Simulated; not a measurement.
# From contact to tunnelling in a linear W chain, part 2 of 4

How fast does the current decay across a gap in a linear W chain?

DFT PBE, plane waves, PAW; relaxation of a chain's period (the session's first sound run).

So far. Step 2 (The relaxed wire): The cell's length comes to 2.293 Å with no moment. That is -24 % against the start, more than a small adjustment.

### 3. The perfect wire

This step: DFT PBE, plane waves, PAW; channels and complex bands of a perfect chain.

At the relaxed period the Bloch states of the perfect chain are found at each energy: those that move forward count the open channels, and those that decay describe how a disturbance dies away inside the wire itself. An energy step of 0.035 eV is under the 0.039 eV that the program asks for its thermal average at 300 K.

Contents of input.yaml:

```yaml
crystal:
  lattice:
    - [7.5, 0.0, 0.0]
    - [0.0, 7.5, 0.0]
    - [0.0, 0.0, 2.2930469869]
  atoms:
    - { symbol: W, position: [0.5, 0.5, 0.0] }
kpoints:
  mp_grid: { grid: [1, 1, 35] }
scf:
  occupations: { method: fermi_dirac, width: 0.05 }
hamiltonian:
  xc: pbe
output:
  transmission:
    e_range: [-2, 2]
    de: 0.035
    kmesh: [1, 1]
    reduced_basis: true
    leads: [[0, 0]]
```

On the command line:

```sh
> dft run input.yaml --threads 4 --pin off --max-ram 8192MiB --backend cpu --events-out ev --progress --plain --runs-dir out
```

Numbers of over 12 decimals in the logs are rounded to 6 here.

The program printed:

```text
[...]
Crystal: 1 atoms, lattice volume = 128.984 Å³
Basis set: ecut = 420 eV, 2511 PW (Γ)
Bands: 11, of which v1, the nominal top of the filled ones, is band 7 counted from 1 (6 counted from 0)
Symmetry: 16 space group operations
[...]
k-points: 18 of 35
[...]
SCF iter   1: F=—  HF=-10379.105028 eV  |F-HF|=—  |Δ(HF+E_count)|=         —  Δρ=5.66e-3  dr2=2.96e-2  ethr=1.77e-3  ⟨swp⟩=6.1  Hψ=1264  notcnv=0
[...]
SCF iter   7: F=-10379.136836 eV  HF=-10379.136836 eV  |F-HF|=5.46e-12  |Δ(HF+E_count)|=   5.60e-8  Δρ=2.14e-6  dr2=9.56e-9  ethr=7.14e-10  ⟨swp⟩=5.2  Hψ=816  notcnv=0
SCF 1 converged in 7 iterations: F = -10379.136836 eV  dr2 = 9.56e-9
[...]
transmission: 3 of 18 steps passed
transmission: 6 of 18 steps passed
[...]
transmission: 18 of 18 steps passed
SCF converged after 7 iterations
Free energy (F): -10379.136836 eV
[...]
Internal energy: -10379.120605 eV  (E = F + TS)
E sigma→0 (E₀):  -10379.128720 eV
Entropy (-TS):   -0.016231 eV (-16.231 meV/atom)
Fermi energy:    -1.252873 eV
[...]
--- Band table (eV; the first three rows and the last of 18) ---
  k-point 0: bands = [... 3 lower, -37.3935, -6.4774, -3.4388, -1.9823, -1.9546, 0.7879, 0.7879, 2.9434]
  k-point 1: bands = [... 3 lower, -37.4294, -6.3903, -3.4154, -1.9670, -1.9395, 0.7652, 0.7652, 2.9661]
  k-point 2: bands = [... 3 lower, -37.5352, -6.1319, -3.3450, -1.9214, -1.8942, 0.6895, 0.6895, 3.0342]
  k-point 17: bands = [... 3 lower, -38.9790, -4.5147, -4.5147, 0.4590, 0.4622, 0.9329, 4.2434, 7.9764]
--- Transmission ---
  basis      : 497 plane waves across, 3 finite elements along
  points     : 1, standing for a mesh of 1 x 1
  filling    : by the input's occupations and mesh, since the crystals that have channels conduct as metals do. If one of these is a semiconductor, that mesh has misplaced its level
  energies   : 115 from -2.000000 to 1.990000 eV about the Fermi level, 0.035000 eV apart; the leads are filled to 0.000000 eV, and channels, transmission and decay are at -0.005000 eV
  crystal 0  : W1, at the sites [0, 0], period 2.2930 Å: whole cells are its period
    offset         : up to 0.0000 Å between an atom of the period and one for which it stands
    filled         : 26.1 meV over the level at which it is neutral
    channels       : 6.000000e0 a spin
    conductance    : 8.2646e14 S/m² at 300 K; may be off by some 0.0 % by where its bands' edges are placed, 0.0 % from the distance to neutral
```

Wall time 9 s (4 threads of Arm Neoverse V1, shared host); peak memory 0.44 GiB.

In the SCF lines HF is the Harris–Foulkes energy and dr2 the Hartree energy of the density residual, in eV; the loop may stop once dr2 is under the threshold and the program's other checks hold. Hψ counts applications of the Hamiltonian.

This step gave:

| Item | Value |
| --- | --- |
| energy at zero smearing | -10379.1287 eV |
| channels at the energy nearest the Fermi level, one spin | 6 |
| conductance of the lead as this run defines it | 6.000 G₀ |
| band gap | 0 eV |

The open channels of the lead, one spin by energy, zero at the Fermi level:

energy (eV), open channels of the lead, one spin and a bar from the least value:
```
    -2.00       4.00 
    -1.90       4.00 
    -1.79       4.00 
    -1.69       4.00 
    -1.58       4.00 
    -1.48       4.00 
    -1.37       4.00 
    -1.23       4.00 
    -1.12       4.00 
    -1.02       4.00 
    -0.92       4.00 
    -0.81       4.00 
    -0.70       5.00 ###############
    -0.60       6.00 ##############################
    -0.49       6.00 ##############################
    -0.39       6.00 ##############################
    -0.28       6.00 ##############################
    -0.18       6.00 ##############################
    -0.07       6.00 ##############################
    -0.01       6.00 ##############################
     0.07       6.00 ##############################
     0.17       6.00 ##############################
     0.28       6.00 ##############################
     0.38       6.00 ##############################
     0.48       6.00 ##############################
     0.59       6.00 ##############################
     0.69       6.00 ##############################
     0.80       6.00 ##############################
     0.91       6.00 ##############################
     1.01       6.00 ##############################
     1.11       6.00 ##############################
     1.22       6.00 ##############################
     1.36       6.00 ##############################
     1.47       6.00 ##############################
     1.57       6.00 ##############################
     1.68       6.00 ##############################
     1.78       4.00 
     1.89       4.00 
     1.99       4.00
```

The slowest values at each energy, most degenerate partners merged, listed up to 1.5 1/Å. Table of Im kz of the slowest decaying states by energy, zero at the Fermi level:

```csv
energy (eV),decay 1 (Å⁻¹),decay 2 (Å⁻¹),decay 3 (Å⁻¹),decay 4 (Å⁻¹)
-2.0000,0.686,0.696,1.20,1.29
-1.7550,0.621,0.631,1.17,1.26
-1.5100,0.545,0.557,1.14,1.23
-1.2650,0.455,0.468,1.11,1.21
-0.9850,0.317,0.335,1.08,1.18
-0.7400,0.0648,0.124,1.05,1.15
-0.4950,1.01,1.12,1.29,1.45
-0.2500,0.980,1.09,1.27,1.42
-0.0050,0.944,1.06,1.24,1.40
0.2400,0.907,1.03,1.21,1.38
0.4850,0.867,0.997,1.19,1.36
0.7650,0.819,0.959,1.15,1.33
1.0100,0.774,0.924,1.12,1.30
1.2550,0.725,0.888,1.09,1.28
1.5000,0.670,0.851,1.06,1.25
1.7450,0.0735,0.0778,0.605,0.811
```

By hand: the program gives 8.2646 × 10^14 S/m² over the cell's cross-section of 56.25 Å² = 5.625 × 10^-19 m², so one cell conducts 4.649 × 10^-4 S. Divided by G0 = 2e²/h = 7.748 × 10^-5 S this is 6.00 G0, a resistance of 2.15 kΩ.

At the computed energy nearest the Fermi level there are 6 channels a spin, and the thermal average gives 6.00 G₀.

### 4. The open system, stretch of the bond -0.2 Å, k-mesh 1×1×5

This step: DFT PBE, plane waves, PAW; transmission of a junction in a chain.

System of this step: linear W chain. The cell holds 12 atoms: 12 W. Cell: a = 7.500 Å, b = 7.500 Å, c = 27.317 Å, α = 90.0°, β = 90.0°, γ = 90.0°. Vacuum lies along a and b. The structure's axis is c.

The cell is now read as a scatterer between two semi-infinite leads, named by two sites one period apart. The scattering states in its self-consistent potential are matched to the leads' states at each energy. One point across is taken, as for a wire in vacuum.

Contents of input.yaml:

```yaml
crystal:
  lattice:
    - [7.5, 0.0, 0.0]
    - [0.0, 7.5, 0.0]
    - [0.0, 0.0, 27.3165638429]
  atoms:
    - { symbol: W, position: [0.5, 0.5, 0.0] }
    - { symbol: W, position: [0.5, 0.5, 0.083943464] }
    - { symbol: W, position: [0.5, 0.5, 0.167886928] }
    - { symbol: W, position: [0.5, 0.5, 0.251830391] }
    - { symbol: W, position: [0.5, 0.5, 0.335773855] }
    - { symbol: W, position: [0.5, 0.5, 0.419717319] }
    - { symbol: W, position: [0.5, 0.5, 0.496339217] }
    - { symbol: W, position: [0.5, 0.5, 0.580282681] }
    - { symbol: W, position: [0.5, 0.5, 0.664226145] }
    - { symbol: W, position: [0.5, 0.5, 0.748169609] }
    - { symbol: W, position: [0.5, 0.5, 0.832113072] }
    - { symbol: W, position: [0.5, 0.5, 0.916056536] }
kpoints:
  mp_grid: { grid: [1, 1, 5] }
scf:
  occupations: { method: fermi_dirac, width: 0.05 }
hamiltonian:
  xc: pbe
output:
  transmission:
    e_range: [-2, 2]
    de: 0.035
    kmesh: [1, 1]
    reduced_basis: true
    leads: [[11, 0]]
  dos: { projected: true, e_range: [-4, 3] }
  write_potential: true
  write_density: true
  volumetric_format: npy
```

The program printed:

```text
[...]
Crystal: 12 atoms, lattice volume = 1536.557 Å³
Basis set: ecut = 420 eV, 30035 PW (Γ)
Bands: 101, of which v1, the nominal top of the filled ones, is band 84 counted from 1 (83 counted from 0)
Symmetry: 16 space group operations
[...]
k-points: 3 of 5
[...]
SCF iter   1: F=—  HF=-124548.891334 eV  |F-HF|=—  |Δ(HF+E_count)|=         —  Δρ=5.77e-3  dr2=4.18e-1  ethr=1.77e-3  ⟨swp⟩=7.7  Hψ=1164  notcnv=0
[...]
SCF iter  10: F=-124549.320359 eV  HF=-124549.320359 eV  |F-HF|=1.80e-8  |Δ(HF+E_count)|=   2.42e-9  Δρ=1.04e-6  dr2=4.92e-8  ethr=5.95e-11  ⟨swp⟩=3.7  Hψ=718  notcnv=0
SCF 1 converged in 10 iterations: F = -124549.320359 eV  dr2 = 4.92e-8
[...]
transmission: 34 of 204 steps passed
transmission: 68 of 204 steps passed
[...]
transmission: 204 of 204 steps passed
WARN: The output density's exchange-correlation potential varies sharply where the density is thin. Do not read a vacuum level from v_tot or v_xc, or from such a field of the output density. On a cell that repeats whose density bears no net charge and no dipole along the vacuum's axis use v_es (v_loc + v_h of the components); under efield.dipole_correction with no amplitude use v_es + v_field, which holds any externa [...]
SCF converged after 10 iterations
Free energy (F): -124549.320359 eV
[...]
Internal energy: -124549.104771 eV  (E = F + TS)
E sigma→0 (E₀):  -124549.212565 eV
Entropy (-TS):   -0.215588 eV (-17.966 meV/atom)
Fermi energy:    -1.246097 eV
[...]
--- Band table (eV) ---
  k-point 0: bands = [... 80 lower, -1.4897, -1.4672, -1.4414, -1.4184, -0.9295, -0.9156, -0.9125, -0.8573, ... 13 higher]
  k-point 1: bands = [... 80 lower, -1.5602, -1.5365, -1.3627, -1.3409, -1.1208, -1.0221, -1.0038, -0.8092, ... 13 higher]
  k-point 2: bands = [... 80 lower, -1.3772, -1.3187, -1.2683, -1.2683, -1.2595, -1.2388, -1.1365, -1.1168, ... 13 higher]
--- Transmission ---
  basis      : 497 plane waves across, 34 finite elements along
  points     : 1, standing for a mesh of 1 x 1
[...]
crystal 0  : W1, at the sites [11, 0], period 2.2930 Å, over 27.52 Å; its Hamiltonian steps by up to 8.1 meV
[...]
filled         : 0.3 meV under the level at which it is neutral
    channels       : 6.000000e0 a spin
[...]
junction   : crystal 0 to crystal 0, -0.45 to 24.57 Å
    transmission   : 5.643828e0 a spin
    error estimate : 1.839639e-3 a spin from the reduction of the transverse basis, at the most 4.605156e-3 at 1.605000 eV
    conductance    : 7.7696e14 S/m² at 300 K (7.7693e14 on every other energy)
    error estimate : 0.0 % from the energy spacing and 0.0 % from band edges of the leads and from resonances (wavevectors taken as independent; lower de), 0.0 % from the reduction of the transverse basis, 0.0 % from the steps of its leads' Hamiltonians or their offsets (lay more layers), 0.0 % from the distance to neutral
    resistance     : 7.7112e-5 Ω µm² beyond half of each lead's own
```

Wall time 43 s (4 threads); peak memory 2.4 GiB.

This step gave:

| Quantity | Value |
| --- | --- |
| energy at zero smearing | -124549.2126 eV |
| transmission at the energy nearest the Fermi level, one spin | 5.644 |
| step of the lead's Hamiltonian | 8.1 meV |
| conductance of the junction | 5.641 G₀ |

Transmission, one spin against energy, zero at the Fermi level:

```csv
energy (eV),"transmission, one spin"
-2.000,3.25
-1.895,3.42
-1.790,3.51
-1.685,3.56
-1.615,3.59
-1.510,3.63
-1.405,3.66
-1.300,3.68
-1.195,3.69
-1.090,3.70
-0.985,3.71
-0.915,3.71
-0.810,3.72
-0.705,3.78
-0.600,4.95
-0.495,5.33
-0.390,5.43
-0.285,5.51
-0.215,5.56
-0.110,5.62
-0.005,5.64
0.100,5.63
0.205,5.59
0.310,5.55
0.415,5.50
0.485,5.48
0.590,5.44
0.695,5.40
0.800,5.36
0.905,5.32
1.010,5.28
1.115,5.25
1.185,5.22
1.290,5.16
1.395,5.07
1.500,4.92
1.605,4.69
1.710,4.11
1.815,3.68
1.885,3.64
```

Table of open channels of the lead, one spin by energy, zero at the Fermi level:

```csv
energy (eV),"open channels of the lead, one spin"
-2.000,4
-1.895,4
-1.790,4
-1.685,4
-1.615,4
-1.510,4
-1.405,4
-1.300,4
-1.195,4
-1.090,4
-0.985,4
-0.915,4
-0.810,4
-0.705,5
-0.600,6
-0.495,6
-0.390,6
-0.285,6
-0.215,6
-0.110,6
-0.005,6
0.100,6
0.205,6
0.310,6
0.415,6
0.485,6
0.590,6
0.695,6
0.800,6
0.905,6
1.010,6
1.115,6
1.185,6
1.290,6
1.395,6
1.500,6
1.605,6
1.710,6
1.815,4
1.885,4
```

Projected DOS an atom over height of the atomic layer and energy from the Fermi level. Layers: W W W W W W W W W W W W (hydrogen named only where alone); broadened by a Gaussian of 0.15 eV, since few k-points sample the long cell.

Ten even steps from '0' (0.17 states/eV) to '9' (3.17 states/eV), each cell a mean:
```
334532235433
645753357546
564663366465
555563365555
556473374655
566573375665
666674476666
889975579988
999889988999
444467764444
233232232332
222321123222
332431134233
454432234454
534434434435
312444444213
123321123321
344311113443
543212212345
111148841111
000014410000
000000000000
```
Columns: height of the atomic layer (Å) from 2.3e-9 to 25.0; rows upwards: energy from the Fermi level (eV) from -3.98 to 1.47.

By hand: the program gives 7.7696 × 10^14 S/m² over the cell's cross-section of 56.25 Å² = 5.625 × 10^-19 m², so one cell conducts 4.370 × 10^-4 S. Divided by G0 = 2e²/h = 7.748 × 10^-5 S this is 5.64 G0, a resistance of 2.29 kΩ.

The conductance is 5.64 G₀, with 6 channels a spin open in the lead. The lead's Hamiltonian steps by 8.1 meV, which the program lets pass, though it counts in the error estimate.

### 5. The open system, stretch of the bond 0.3 Å, k-mesh 1×1×5

The bond is now opened by 0.3 Å, the other bonds kept.

The cell differs from the one that the last finished run ended in (c 27.317 → 27.817 Å).

input.yaml, the sections that differ from step 4:

```yaml
crystal:
  lattice:
    - [7.5, 0.0, 0.0]
    - [0.0, 7.5, 0.0]
    - [0.0, 0.0, 27.8165638429]
  atoms:
    - { symbol: W, position: [0.5, 0.5, 0.0] }
    - { symbol: W, position: [0.5, 0.5, 0.082434588] }
    - { symbol: W, position: [0.5, 0.5, 0.164869176] }
    - { symbol: W, position: [0.5, 0.5, 0.247303765] }
    - { symbol: W, position: [0.5, 0.5, 0.329738353] }
    - { symbol: W, position: [0.5, 0.5, 0.412172941] }
    - { symbol: W, position: [0.5, 0.5, 0.505392471] }
    - { symbol: W, position: [0.5, 0.5, 0.587827059] }
    - { symbol: W, position: [0.5, 0.5, 0.670261647] }
    - { symbol: W, position: [0.5, 0.5, 0.752696235] }
    - { symbol: W, position: [0.5, 0.5, 0.835130824] }
    - { symbol: W, position: [0.5, 0.5, 0.917565412] }
# kpoints, scf, hamiltonian, output: as in step 4
```

The program printed:

```text
[...]
Crystal: 12 atoms, lattice volume = 1564.682 Å³
Basis set: ecut = 420 eV, 30621 PW (Γ)
Bands: 101, of which v1, the nominal top of the filled ones, is band 84 counted from 1 (83 counted from 0)
Symmetry: 16 space group operations
[...]
k-points: 3 of 5
[...]
SCF iter   1: F=—  HF=-124548.954086 eV  |F-HF|=—  |Δ(HF+E_count)|=         —  Δρ=5.52e-3  dr2=1.50e0  ethr=1.77e-3  ⟨swp⟩=7.0  Hψ=1142  notcnv=0
[...]
SCF iter  10: F=-124549.328222 eV  HF=-124549.328222 eV  |F-HF|=5.20e-8  |Δ(HF+E_count)|=   2.18e-8  Δρ=1.24e-6  dr2=8.16e-8  ethr=5.95e-11  ⟨swp⟩=6.3  Hψ=819  notcnv=0
SCF 1 converged in 10 iterations: F = -124549.328222 eV  dr2 = 8.16e-8
[...]
transmission: 35 of 210 steps passed
transmission: 70 of 210 steps passed
[...]
transmission: 210 of 210 steps passed
[...]
SCF converged after 10 iterations
Free energy (F): -124549.328222 eV
[...]
Internal energy: -124549.102863 eV  (E = F + TS)
E sigma→0 (E₀):  -124549.215542 eV
Entropy (-TS):   -0.225359 eV (-18.780 meV/atom)
Fermi energy:    -1.304691 eV
[...]
--- Band table (eV) ---
  k-point 0: bands = [... 80 lower, -1.5279, -1.5052, -1.4648, -1.4411, -1.0425, -1.0125, -0.9953, -0.9429, ... 13 higher]
  k-point 1: bands = [... 80 lower, -1.5857, -1.5617, -1.3994, -1.3771, -1.2342, -1.0866, -1.0680, -1.0353, ... 13 higher]
  k-point 2: bands = [... 80 lower, -1.5254, -1.4074, -1.3268, -1.3268, -1.3086, -1.2877, -1.1863, -1.1662, ... 13 higher]
--- Transmission ---
  basis      : 497 plane waves across, 35 finite elements along
  points     : 1, standing for a mesh of 1 x 1
[...]
filled         : 15.8 meV under the level at which it is neutral
    channels       : 6.000000e0 a spin
[...]
junction   : crystal 0 to crystal 0, -0.45 to 25.07 Å
    transmission   : 5.250027e0 a spin
[...]
conductance    : 7.2221e14 S/m² at 300 K (7.2215e14 on every other energy)
[...]
resistance     : 1.7468e-4 Ω µm² beyond half of each lead's own
```

Wall time 45 s (4 threads); peak memory 2.4 GiB.

This step gave:

* energy at zero smearing: -124549.2155 eV
* transmission at the energy nearest the Fermi level, one spin: 5.250
* step of the lead's Hamiltonian: 10.8 meV
* conductance of the junction: 5.243 G₀

The transmission, one spin by energy, zero at the Fermi level:

```csv
energy (eV),"transmission, one spin"
-2.00,2.55
-1.90,2.76
-1.79,2.92
-1.69,3.03
-1.58,3.11
-1.48,3.19
-1.37,3.25
-1.23,3.31
-1.12,3.34
-1.02,3.36
-0.92,3.37
-0.81,3.39
-0.70,3.40
-0.60,4.15
-0.49,4.67
-0.39,4.87
-0.28,4.99
-0.18,5.13
-0.07,5.23
-0.01,5.25
0.07,5.24
0.17,5.18
0.28,5.10
0.38,5.02
0.48,4.96
0.59,4.89
0.69,4.83
0.80,4.76
0.91,4.70
1.01,4.66
1.11,4.63
1.22,4.58
1.36,4.49
1.47,4.38
1.57,4.22
1.68,3.86
1.78,3.46
1.89,3.39
1.99,3.26
```

Projected DOS an atom over height of the atomic layer and energy from the Fermi level. Layers: W W W W W W W W W W W W (hydrogen named only where alone); broadened by a Gaussian of 0.15 eV, since few k-points sample the long cell.

Ten even steps from '_' (0.13 states/eV) to '@' (3.42 states/eV), each cell a mean:
```
::..::==----==::..::----
**==--##++++##--==**====
==**--++****++--**==++++
==**++--####--++**==++++
++==**--####--**==++++++
++++**--%%%%--**++++++++
******++@@@@++**********
%%##%%%%@@@@%%%%##%%####
%%%%@@%%####%%@@%%%%%%%%
====++--====--++========
::::::..----..::::::::::
::--..--------..--::::::
::--::--====--::--::----
--======----======------
**==--==----==--==**----
--::..--::::--..::--::::
....--==::::==--....----
--==++==::::==++==--::::
==++==::....::==++======
......________..........
________________________
________________________
```
Columns: height of the atomic layer (Å) from 2.29 to 27.8 (not evenly spaced); rows upwards: energy from the Fermi level (eV) from -3.98 to 1.47.

The conductance is 5.24 G₀, with 6 channels a spin open in the lead. The conductance is 0.93 times that of the last run that gave one. The lead's Hamiltonian steps by 10.8 meV, which the program lets pass, though it counts in the error estimate.

(Part 2 of 4 ends here.)

[Logs are printed without paths, hosts, clocks, repeated set-up lines and the standing remarks that a program may print on its own settings, such as how far it seeks lower states.]

[Hosts, paths, dates, database ids (printed as entryN), source tags and the programs' standing remarks are cut or masked in the printed files.]
